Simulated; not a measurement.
**BiP (model cell, started as rocksalt type): phonons and vibrational spectra**

The structure is cubic, space group Fm-3m (No. 225). Conventional cell: a = 5.768 Å, b = 5.768 Å, c = 5.768 Å, α = 90.00°, β = 90.00°, γ = 90.00°. Nearest to Bi lie 6 P at 2.88 Å. P has 6 Bi at 2.88 Å nearest. Farther neighbours are not listed.

```xyz
2
Lattice="0.0000 2.8838 2.8838 2.8838 0.0000 2.8838 2.8838 2.8838 0.0000" Properties=species:S:1:pos:R:3 pbc="T T T"
Bi    0.0000    0.0000    0.0000
P     2.8838    2.8838    2.8838
```

```
method                                                  : DFT PBEsol, scalar-relativistic, plane waves, norm-conserving pseudopotentials
program                                                 : unnamed code
settings of one run                                     : cutoff 897.976 eV, 12×12×12 k-mesh, 4×4×4 q-mesh, Methfessel-Paxton occupations, smearing width 0.2 eV
cost                                                    : 5 runs, 12 min in all on 4 threads of Intel Xeon Platinum 8375C at 2.90GHz (Ice Lake), shared host (the runs of this entry)
notes                                                   : The structure was built from a prototype and need not be the compound’s stable phase. The program’s warnings: eigensolver not converged, phonon interpolation lacks dipole term and vibrations at or below zero. With no gap, or one that is small against the smearing, the frequencies hang on the k mesh and the smearing, most of all near Kohn anomalies. Spin-orbit coupling is left out, which can matter for the heavy elements here. A phonon run warned that its eigensolver left some bands unconverged in a pass. The starting cell was built on a prototype and not taken from a measurement, so the phase need not exist. These are harmonic frequencies at zero temperature: anharmonic shifts, linewidths and thermal expansion are left out.
space group after relaxation (within 0.01 Å)            : Fm-3m
volume per atom                                         : 24.0 Å³
electronic character                                    : no gap on this mesh
highest optical mode at the zone centre (no LO-TO term) : -162 cm⁻¹
lowest optical zone-centre mode                         : -162 cm⁻¹
lowest mode on the q mesh (acoustic modes at Γ apart)   : -162 cm⁻¹
highest frequency on the path or at a solved wavevector : 269 cm⁻¹
imaginary modes on the 4×4×4 q mesh                     : yes
```

Modes are clearly imaginary (beyond 10i cm⁻¹) at 1 of the 8 irreducible wavevectors, most at Γ (162.4i cm⁻¹), so this structure is not a minimum of the energy. The optical modes at Γ form one degenerate level at -162 cm⁻¹ (negative means imaginary).

[Logs are printed without paths, hosts, clocks, repeated set-up lines and the standing remarks that a program may print on its own settings, such as how far it seeks lower states.]

[Hosts, paths, dates, database ids (printed as entryN), source tags and the programs' standing remarks are cut or masked in the printed files.]
